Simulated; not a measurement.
# Simulated STM of Ni(111)-(√3×√3)R30°-H, hcp site, part 2 of 3

Aim: Tersoff-Hamann images and vacuum spectra of Ni(111)-(√3×√3)R30°-H, hcp site.

Plane-wave DFT, PBE-D3(BJ), built-in PAW (the session's first sound run).

So far, work function, upper face (eV): step 2 (relaxation) 5.13.

### 3. Band densities for the images

This step: plane-wave DFT, PBE-D3(BJ), built-in PAW; Tersoff-Hamann images.

In the Tersoff-Hamann model the current follows the density of the states between the Fermi level and the bias, at the tip's place. That density is a faint tail, so the mesh is dense, empty bands are added and converged tightly, and narrow windows give the spectrum.

input.yaml reads:

```yaml
crystal:
  lattice:
    - [4.3111019473, 0.0, 0.0]
    - [2.1555509736, 3.7335238047, 0.0]
    - [0.0, 0.0, 23.7552513246]
  atoms:
    - { symbol: Ni, position: [-1.7e-09, 0.0, 0.3578156208], spin: 0.7 }
    - { symbol: Ni, position: [0.333333335, 0.3333333317, 0.3578156208], spin: 0.7 }
    - { symbol: Ni, position: [0.6666666667, 0.6666666683, 0.3578156208], spin: 0.7 }
    - { symbol: Ni, position: [0.0, 0.6666666667, 0.4433660921], spin: 0.7 }
    - { symbol: Ni, position: [0.3333333333, 0.0, 0.4433660921], spin: 0.7 }
    - { symbol: Ni, position: [0.6666666667, 0.3333333333, 0.4433660921], spin: 0.7 }
    - { symbol: Ni, position: [0.0, 0.3333333333, 0.5274279493], spin: 0.7 }
    - { symbol: Ni, position: [0.3333333333, 0.6666666667, 0.5274279493], spin: 0.7 }
    - { symbol: Ni, position: [0.6666666667, 0.0, 0.5269459672], spin: 0.7 }
    - { symbol: Ni, position: [-0.0015480562, 0.0, 0.6118761632], spin: 0.7 }
    - { symbol: Ni, position: [0.3348813896, 0.3317852771, 0.6118761632], spin: 0.7 }
    - { symbol: Ni, position: [0.6666666667, 0.6682147229, 0.6118761632], spin: 0.7 }
    - { symbol: H, position: [0.6666666667, 1.0, 0.6506103313] }
magnetization:
  spin_polarized: true
kpoints:
  mp_grid: { grid: [18, 18, 1] }
hamiltonian:
  xc: pbe
  dispersion: d3bj
scf:
  occupations: { method: fermi_dirac, width: 0.05 }
  convergence: { dr2_threshold: 1.0e-09 }
  n_extra_bands: 26
efield:
  axis: 3
  dipole_correction: true
  ramp_position: 0.97
  ramp_width: 0.06
output:
  band_densities:
    - { e_range: [-0.2, 0] }
    - { e_range: [-0.7, 0] }
    - { e_range: [-1.5, 0] }
    - { e_range: [0, 0.2] }
    - { e_range: [0, 0.7] }
    - { e_range: [0, 1.5] }
    - { e_range: [-2.0, -1.8] }
    - { e_range: [-1.8, -1.6] }
    - { e_range: [-1.6, -1.4] }
    - { e_range: [-1.4, -1.2] }
    - { e_range: [-1.2, -1.0] }
    - { e_range: [-1.0, -0.8] }
    - { e_range: [-0.8, -0.6] }
    - { e_range: [-0.6, -0.4] }
    - { e_range: [-0.4, -0.2] }
    - { e_range: [0.2, 0.4] }
    - { e_range: [0.4, 0.6] }
    - { e_range: [0.6, 0.8] }
    - { e_range: [0.8, 1.0] }
    - { e_range: [1.0, 1.2] }
    - { e_range: [1.2, 1.4] }
    - { e_range: [1.4, 1.6] }
    - { e_range: [1.6, 1.8] }
    - { e_range: [1.8, 2.0] }
  band_residual_tolerance: 0.0001
  dos: { projected: true, e_range: [-5, 4] }
  write_potential: true
  write_density: true
  volumetric_format: npy
basis:
  ecutwfc: "600 eV"
```

Run with:

```
$ dft run input.yaml --threads 4 --pin off --max-ram 12288MiB --backend cpu --events-out ev --progress --plain --runs-dir out
```

Numbers of over 12 decimals in the logs are rounded to 6 here.

The log of the run:

```text
Warning: the band count 135 (scf.n_extra_bands) hosts the net moment |M| = 8.4000 μB (N_el = 217) but caps the reachable moment at 2·n_bands − N_el = 53.0000 μB, below the 136 bands that the automatic rule leaves for it — a moment growing past the seed, or the majority channel's smearing tail, pins there with fewer empty majority states than that count leaves; raise or omit scf.n_extra_bands unless the cap is intended
[...]
Crystal: 13 atoms, lattice volume = 382.355 Å³
Basis set: ecut = 600 eV, 12833 PW (Γ)
Bands: 135, of which v1, the nominal top of the filled ones, is band 109 counted from 1 (108 counted from 0)
Symmetry: 6 space group operations
k-points: 37 of 324 (time reversal used)
[...]
Starting moments: Σ|m| = 8.4 μB on 12 of 13 sites
[...]
SCF iter   1: F=—  HF=-70082.833765 eV  |F-HF|=—  |Δ(HF+E_count)|=         —  Δρ=4.05e-2 (↑1.57e-2 ↓4.05e-2)  dr2=8.06e0  dr2_m=2.04e0  M=9.975 μB ∫|m|=10.535 μB  β_m=1.00  ethr=3.10e-3  p=0.000 e·Å  D=9.10e-8 V/Å  ΔV_dip=-0.00 eV  dr2_dipole=6.03e-2  V_vac-E_F(+/−)=7.20/7.20 eV  ⟨swp⟩=8.5  Hψ=54109  notcnv=0  defer=536
[...]
SCF iter  20: F=-70093.478779 eV  HF=-70093.478779 eV  |F-HF|=5.09e-10  |Δ(HF+E_count)|=  7.28e-11  Δρ=8.51e-8 (↑2.90e-8 ↓8.51e-8)  dr2=5.91e-11  dr2_m=3.57e-12  M=7.551 μB ∫|m|=8.711 μB  ethr=1.00e-12  p=-0.008 e·Å  D=-3.87e-3 V/Å  ΔV_dip=0.09 eV  dr2_dipole=1.07e-11  V_vac-E_F(+/−)=5.14/5.05 eV  ⟨swp⟩=16.3  Hψ=43586  notcnv=0
SCF 1 converged in 20 iterations: F = -70093.478779 eV  dr2 = 5.91e-11
[...]
SCF converged after 20 iterations
Magnetization: 7.5512 μB (112.2756 up, 104.7244 down)
Absolute magnetization: 8.7196 μB (∫|ρ↑−ρ↓|, with the PAW one-centre terms)
[...]
Per-site moments (μB) at R_I (Å): [(0.719060, 1.026719), (0.719060, 1.026719), (0.719060, 1.026719), (0.728150, 1.011014), (0.728150, 1.011014), (0.728150, 1.011014), (0.689853, 1.014844), (0.689853, 1.014844), (0.730920, 1.011014), (0.500890, 0.701564), (0.500890, 0.701564), (0.500890, 0.701564), (-0.00713019, 0.701564)]
Free energy (F): -70093.478779 eV
[...]
Internal energy: -70093.302774 eV  (E = F + TS)
E sigma→0 (E₀):  -70093.390777 eV
Entropy (-TS):   -0.176005 eV (-13.539 meV/atom)
Fermi energy:    2.947623 eV
Dipole field:    D = -0.003868 V/Å  (p = -0.008173 e·Å, saw-weighted, corrected)
Work function:   Φ+ = 5.1442 eV   Φ− = 5.0523 eV
[...]
--- Band table (eV; the first three rows and the last of 74) ---
  k-point 0 ↑: bands = [... 105 lower, 2.1752, 2.1752, 2.1771, 2.2259, 2.2259, 2.3365, 2.3365, 2.9104, ... 22 higher]
  k-point 1 ↑: bands = [... 105 lower, 2.1726, 2.1826, 2.1971, 2.2350, 2.2418, 2.3278, 2.3541, 3.0890, ... 22 higher]
  k-point 2 ↑: bands = [... 105 lower, 2.1801, 2.2061, 2.2328, 2.2638, 2.2928, 2.3279, 2.5565, 3.4408, ... 22 higher]
  k-point 36 ↓: bands = [... 105 lower, 2.8260, 2.8260, 2.8445, 2.9165, 2.9165, 2.9220, 3.1650, 3.1650, ... 22 higher]
--- Band densities, each state counted as filled ---
  window                                       electrons  max residual (eV)  cut levels
  e_range: [-0.2, 0]                 0.530864 + 3.561728             2.1e-6           0
  e_range: [-0.7, 0]                6.296296 + 11.922840             2.1e-6           0
  e_range: [-1.5, 0]               21.632716 + 23.935185             2.1e-6           0
  e_range: [0, 0.2]                  0.487654 + 4.598765             9.4e-6           0
  e_range: [0, 0.7]                  1.500000 + 8.030864             4.1e-5           0
  e_range: [0, 1.5]                  3.157407 + 9.987654             4.8e-5           0
  e_range: [-2, -1.8]                2.592593 + 2.913580             2.2e-6           0
  e_range: [-1.8, -1.6]              3.138889 + 3.759259             2.5e-6           0
  e_range: [-1.6, -1.4]              3.101852 + 4.487654             2.2e-6           0
  e_range: [-1.4, -1.2]              3.037037 + 3.009259             1.6e-6           0
  e_range: [-1.2, -1]                4.567901 + 2.185185             1.4e-6           0
  e_range: [-1, -0.8]                3.391975 + 3.342593             1.5e-6           0
  e_range: [-0.8, -0.6]              6.040123 + 3.037037             1.7e-6           0
  e_range: [-0.6, -0.4]              2.259259 + 3.737654             1.4e-6           0
  e_range: [-0.4, -0.2]              0.453704 + 2.805556             1.4e-6           0
  e_range: [0.2, 0.4]                0.490741 + 2.537037             7.9e-6           0
  e_range: [0.4, 0.6]                0.447531 + 0.703704             4.1e-5           0
  e_range: [0.6, 0.8]                0.296296 + 0.543210             3.7e-5           0
  e_range: [0.8, 1]                  0.425926 + 0.567901             4.8e-5           0
  e_range: [1, 1.2]                  0.370370 + 0.370370             4.1e-5           0
  e_range: [1.2, 1.4]                0.296296 + 0.500000             3.7e-5           0
  e_range: [1.4, 1.6]                0.398148 + 0.407407             3.3e-5           0
  e_range: [1.6, 1.8]                0.370370 + 0.453704             1.8e-5           0
  e_range: [1.8, 2]                  0.407407 + 0.296296             3.1e-5           0
```

The job ended after 8.5 min (4 threads of Arm Neoverse V1, shared host; peak memory 6.7 GiB; 34 min of CPU time).

Numbers from this step:

- energy at zero smearing: -70093.3908 eV
- total moment: 7.551 μB
- work function, upper face: 5.144 eV
- work function, lower face: 5.052 eV
- dipole along the normal: -0.008173 e·Å
- decay constant at -0.2 V: 1.277 Å⁻¹
- decay constant at -0.7 V: 1.289 Å⁻¹
- decay constant at -1.5 V: 1.311 Å⁻¹
- decay constant at +0.2 V: 1.224 Å⁻¹
- decay constant at +0.7 V: 1.210 Å⁻¹
- decay constant at +1.5 V: 1.167 Å⁻¹
- step between the vacuum levels: 0.09189 eV

Tip height over the top atom over a1 and a2. Constant current at the density 7.208e-05 e/Å^3, sample bias +0.7 V.

Values in Å, 12 rows by 16 columns, each cell a mean:
```
2.51 2.49 2.47 2.46 2.45 2.46 2.49 2.52 2.55 2.58 2.60 2.60 2.60 2.59 2.57 2.54
2.51 2.49 2.47 2.46 2.45 2.45 2.47 2.49 2.53 2.55 2.57 2.59 2.59 2.58 2.56 2.54
2.50 2.48 2.47 2.45 2.44 2.44 2.45 2.47 2.49 2.52 2.54 2.55 2.56 2.55 2.54 2.52
2.49 2.47 2.46 2.45 2.44 2.44 2.44 2.45 2.47 2.49 2.51 2.52 2.53 2.52 2.52 2.50
2.47 2.46 2.46 2.45 2.45 2.44 2.44 2.44 2.45 2.46 2.47 2.48 2.49 2.49 2.48 2.48
2.45 2.45 2.45 2.46 2.46 2.46 2.45 2.45 2.45 2.45 2.46 2.46 2.47 2.47 2.46 2.46
2.44 2.45 2.45 2.47 2.48 2.48 2.48 2.48 2.47 2.47 2.46 2.46 2.45 2.45 2.45 2.44
2.44 2.44 2.45 2.47 2.48 2.50 2.51 2.51 2.51 2.50 2.49 2.47 2.46 2.45 2.44 2.44
2.44 2.44 2.45 2.46 2.49 2.51 2.53 2.54 2.55 2.54 2.53 2.52 2.50 2.48 2.46 2.45
2.46 2.45 2.45 2.46 2.48 2.51 2.54 2.56 2.57 2.58 2.57 2.55 2.54 2.51 2.49 2.47
2.48 2.46 2.45 2.46 2.47 2.50 2.53 2.56 2.58 2.60 2.60 2.59 2.58 2.56 2.53 2.51
2.50 2.48 2.46 2.46 2.46 2.48 2.51 2.54 2.58 2.60 2.61 2.61 2.60 2.58 2.55 2.53
```
Columns: a1 from 0 to 0.944; rows upwards: a2 from 0 to 0.944.

Tip height over the top atom over a1 and a2. Constant current at the density 1.637e-05 e/Å^3, sample bias -0.2 V.

Values in Å, 12 rows by 16 columns, each cell a mean:
```
2.521 2.513 2.501 2.487 2.477 2.475 2.482 2.497 2.517 2.531 2.540 2.543 2.540 2.536 2.531 2.527
2.511 2.505 2.497 2.487 2.478 2.474 2.479 2.492 2.511 2.526 2.535 2.538 2.535 2.528 2.521 2.516
2.492 2.488 2.485 2.479 2.474 2.471 2.475 2.486 2.504 2.519 2.529 2.532 2.528 2.518 2.508 2.498
2.480 2.477 2.476 2.474 2.471 2.468 2.470 2.478 2.494 2.510 2.521 2.525 2.522 2.513 2.500 2.488
2.475 2.474 2.476 2.477 2.476 2.473 2.471 2.472 2.480 2.492 2.504 2.511 2.511 2.505 2.493 2.482
2.474 2.476 2.481 2.486 2.489 2.487 2.482 2.476 2.475 2.479 2.487 2.494 2.497 2.494 2.487 2.479
2.471 2.476 2.485 2.497 2.505 2.508 2.504 2.495 2.483 2.476 2.475 2.477 2.479 2.479 2.476 2.472
2.468 2.473 2.483 2.497 2.510 2.519 2.520 2.514 2.501 2.489 2.480 2.476 2.474 2.474 2.473 2.470
2.472 2.471 2.476 2.488 2.503 2.518 2.528 2.531 2.525 2.514 2.503 2.494 2.488 2.485 2.482 2.477
2.485 2.477 2.474 2.479 2.490 2.506 2.521 2.532 2.535 2.531 2.524 2.515 2.509 2.504 2.500 2.494
2.507 2.494 2.482 2.475 2.477 2.488 2.505 2.521 2.535 2.541 2.540 2.536 2.531 2.527 2.523 2.517
2.520 2.508 2.494 2.481 2.475 2.478 2.491 2.509 2.528 2.539 2.544 2.544 2.541 2.537 2.533 2.528
```
Columns: a1 from 0 to 0.944; rows upwards: a2 from 0 to 0.944.

Tip height over the top atom over a1 and a2. Constant current at the density 3.551e-07 e/Å^3, sample bias -0.2 V.

Ten even steps from '_' (3.991 Å) to '@' (4.015 Å):
```
++==::::....::--++##%%@@@@@@@@%%##**
++==::::......::==++##%%@@@@@@%%##**
++--::::..__..::--++**##%%%%%%####++
==--::..______..::--++**########**++
--::::..________..::==++******++++==
::::....__________::::====++++++==--
::......__________..::::--====----::
............________..::::::::::::::
........::::::............::::::....
____..::::::::::::::............____
____..::::--====----::::......______
______::::====++++++==--::::....____
______..::==++******++++==--::::..__
______..::--++**########**++==--::..
::..__..::--++**##%%%%%%####++++--::
::::......::==++##%%@@@@@@%%##**++==
==::::....::--++##%%@@@@@@@@%%##**++
==--::......::==**##@@@@@@@@@@%%##**
```
Columns: a1 from 0 to 0.944; rows upwards: a2 from 0 to 0.944.

Tip height over the top atom over a1 and a2. Constant current at the density 1.207e-06 e/Å^3, sample bias -0.7 V.

Ten even steps from '_' (3.990 Å) to '@' (4.016 Å):
```
++--::......::--++**%%@@@@@@@@%%##**
++----........--==**##%%@@@@@@%%##**
++--::........::--++**##%%%%%%%%****
==--::....____..::--++**######****++
----::..________..::--++++******++==
--::....________....----==++++++==--
::........________....::------------
..............____......::::--::::::
....................................
__......::::--::::::..............__
____....::------------::........____
____....----==++++++==----::....____
______..::--++++******++==----::..__
..____..::--++**######****++==--::..
........::--++**##%%%%%%%%****++--::
--........--==**##%%@@@@@@%%##**++--
--::......::--++**%%@@@@@@@@%%##**++
==--::......--==**%%@@@@@@@@@@%%##++
```
Columns: a1 from 0 to 0.944; rows upwards: a2 from 0 to 0.944.

Density over a1 and a2. Constant height 4 Å over the top atom, sample bias +0.7 V.

Values in units of 1e-6 e/Å³, 12 rows by 16 columns, each cell a mean:
```
2.0 1.9 1.9 1.9 1.9 1.9 2.0 2.0 2.1 2.1 2.2 2.2 2.2 2.1 2.1 2.0
2.0 1.9 1.9 1.9 1.9 1.9 1.9 2.0 2.0 2.1 2.1 2.1 2.1 2.1 2.1 2.1
2.0 1.9 1.9 1.9 1.9 1.9 1.9 1.9 1.9 2.0 2.0 2.1 2.1 2.1 2.1 2.0
2.0 1.9 1.9 1.9 1.9 1.9 1.9 1.9 1.9 1.9 2.0 2.0 2.0 2.0 2.0 2.0
1.9 1.9 1.9 1.9 1.9 1.9 1.9 1.9 1.9 1.9 1.9 1.9 1.9 1.9 1.9 1.9
1.9 1.9 1.9 1.9 1.9 1.9 1.9 1.9 1.9 1.9 1.9 1.9 1.9 1.9 1.9 1.9
1.9 1.9 1.9 1.9 1.9 1.9 1.9 1.9 1.9 1.9 1.9 1.9 1.9 1.9 1.9 1.9
1.9 1.9 1.9 1.9 1.9 1.9 2.0 2.0 2.0 2.0 2.0 1.9 1.9 1.9 1.9 1.9
1.9 1.9 1.9 1.9 1.9 2.0 2.0 2.0 2.1 2.1 2.0 2.0 2.0 1.9 1.9 1.9
1.9 1.9 1.9 1.9 1.9 2.0 2.0 2.1 2.1 2.1 2.1 2.1 2.0 2.0 2.0 1.9
1.9 1.9 1.9 1.9 1.9 2.0 2.0 2.1 2.1 2.2 2.2 2.2 2.1 2.1 2.0 2.0
2.0 1.9 1.9 1.9 1.9 2.0 2.0 2.1 2.1 2.2 2.2 2.2 2.2 2.1 2.1 2.0
```
Columns: a1 from 0 to 0.944; rows upwards: a2 from 0 to 0.944.

The local density of states 4 A over the top atom by energy, zero at the Fermi level; values in e/(Å³ eV):

```csv
energy (eV),mean over the cell,over H (atom 13),over Ni (atom 10)
-1.90,5.0e-7,3.9e-7,4.9e-7
-1.70,1.4e-6,1.4e-6,1.4e-6
-1.50,1.5e-6,1.5e-6,1.5e-6
-1.30,2.3e-6,2.3e-6,2.3e-6
-1.10,3.8e-6,3.7e-6,3.7e-6
-0.90,1.6e-6,1.7e-6,1.6e-6
-0.70,1.4e-6,1.4e-6,1.4e-6
-0.50,1.4e-6,1.4e-6,1.4e-6
-0.30,2.1e-6,2.2e-6,2.1e-6
-0.10,1.8e-6,1.8e-6,1.8e-6
0.10,2.9e-6,3.1e-6,2.9e-6
0.30,3.1e-6,3.5e-6,3.1e-6
0.50,3.1e-6,3.5e-6,3.1e-6
0.70,3.5e-6,4.0e-6,3.5e-6
0.90,3.8e-6,4.1e-6,3.8e-6
1.10,3.9e-6,4.2e-6,3.9e-6
1.30,3.9e-6,3.8e-6,3.9e-6
1.50,7.1e-6,6.6e-6,7.1e-6
1.70,6.0e-6,5.5e-6,6.0e-6
1.90,1.1e-5,9.4e-6,1.1e-5
```

The spin polarisation of the vacuum states at 4 A by energy, zero at the Fermi level:

```csv
energy (eV),mean over the cell,over H (atom 13),over Ni (atom 10)
-1.90,0.136,0.257,0.136
-1.70,0.638,0.722,0.642
-1.50,0.456,0.509,0.461
-1.30,0.0484,0.0660,0.0501
-1.10,-0.638,-0.656,-0.636
-0.90,-0.387,-0.421,-0.382
-0.70,-0.180,-0.195,-0.168
-0.50,-0.0772,-0.0122,-0.0775
-0.30,-0.0386,0.0567,-0.0427
-0.10,0.119,0.141,0.111
0.10,-0.0482,0.0318,-0.0524
0.30,0.181,0.144,0.179
0.50,-0.181,-0.181,-0.182
0.70,-0.388,-0.338,-0.389
0.90,0.118,0.122,0.119
1.10,0.346,0.334,0.346
1.30,-0.484,-0.602,-0.486
1.50,-0.0800,-0.224,-0.0795
1.70,0.448,0.488,0.450
1.90,0.230,0.339,0.230
```

States from 0 to 1.5 eV. Planar mean of the window's density against height over the top atom:

```csv
height over the top atom (Å),planar mean of the window's density (e/Å³)
1.50,0.00173
1.75,1.0e-3
2.00,5.7e-4
2.25,3.3e-4
2.50,1.9e-4
2.75,1.0e-4
3.00,5.9e-5
3.25,3.3e-5
3.50,1.8e-5
3.75,1.0e-5
4.00,5.7e-6
4.25,3.2e-6
4.50,1.8e-6
4.75,9.9e-7
5.00,5.6e-7
5.25,3.1e-7
5.50,1.7e-7
5.75,9.8e-8
6.00,5.6e-8
6.25,3.2e-8
6.50,1.8e-8
6.75,1.1e-8
```

Projected DOS per atom over height of the atomic layer and energy from the Fermi level. Layers: Ni3 Ni3 Ni3 Ni3 H from below.

Ten even steps from '_' (0.04 states/eV) to '@' (3.54 states/eV), each cell a mean:
```
__________
__________
__________
__________
__________
__________
__________
__________
........__
++++++==__
++----++__
@@%%%%@@__
@@****%%__
@@####%%__
%%++++##__
**##****__
==++====__
--++++--__
::====::__
::====::__
..::::____
__....____
```
Columns: height of the atomic layer (Å) from 8.5 to 15.5 (not evenly spaced); rows upwards: energy from the Fermi level (eV) from -4.97 to 3.92.

Spin density in the ca plane at fractional y = 0.000, with atoms of Ni and H within 0.2 Å of it.

Ten even steps from '0' (0.0 e/Å³) to '9' (2.5 e/Å³), each cell a mean:
```
00025100000000000000330000000000000000000000
00000000000000000000000000000000000000000000
00000000000000131000000000000000000000000000
00000000000000494000000000000000000000000000
00000000000000120000000000000000000000000000
00000000000000000000000000000000000000000000
00000000045100000000000000000000000000000000
00000000166100000000000000000000000000000000
00000000010000000000000000000000000000000000
00001000000000000000010000000000000000000000
00039300000000000000450000000000000000000000
```
Columns run along c (16.0 Å, from fractional 0.29 to 0.97 of the cell), rows up along a (4.3 Å). Atoms in or near the plane, at fractional coordinates: Ni at (0.36, 0.00), Ni at (0.44, 0.33), Ni at (0.53, 0.67), Ni at (0.61, 0.00), H at (0.65, 0.67).

Band density in the ca plane at fractional y = 0.000, with atoms of Ni and H within 0.2 Å of it.

Ten steps, logarithmic in the rise over the least value, from '0' (0.00 × 1e-1 Å⁻³) to '9' (9.42 × 1e-1 Å⁻³), each cell a mean:
```
01478630000000000015885210000000000000000000
01123310000001232002332100000000000000000000
00000000000002675200000100000000000000000000
00000000000002797200000110000000000000000000
00000000011002575200000000000000000000000000
00000000244101122000000000000000000000000000
00000001588410000000000000000000000000000000
00000001489510000000000000000000000000000000
00111100245310000001111100000000000000000000
01256420011100000013564210000000000000000000
02489830000000000026996310000000000000000000
```
Columns run along c (16.0 Å, from fractional 0.29 to 0.97 of the cell), rows up along a (4.3 Å). Atoms in or near the plane, at fractional coordinates: Ni at (0.36, 0.00), Ni at (0.44, 0.33), Ni at (0.53, 0.67), Ni at (0.61, 0.00), H at (0.65, 0.67).

(Part 2 of 3 ends here.)

[Logs are printed without paths, hosts, clocks, repeated set-up lines and the standing remarks that a program may print on its own settings, such as how far it seeks lower states.]

[Hosts, paths, dates, database ids (printed as entryN), source tags and the programs' standing remarks are cut or masked in the printed files.]
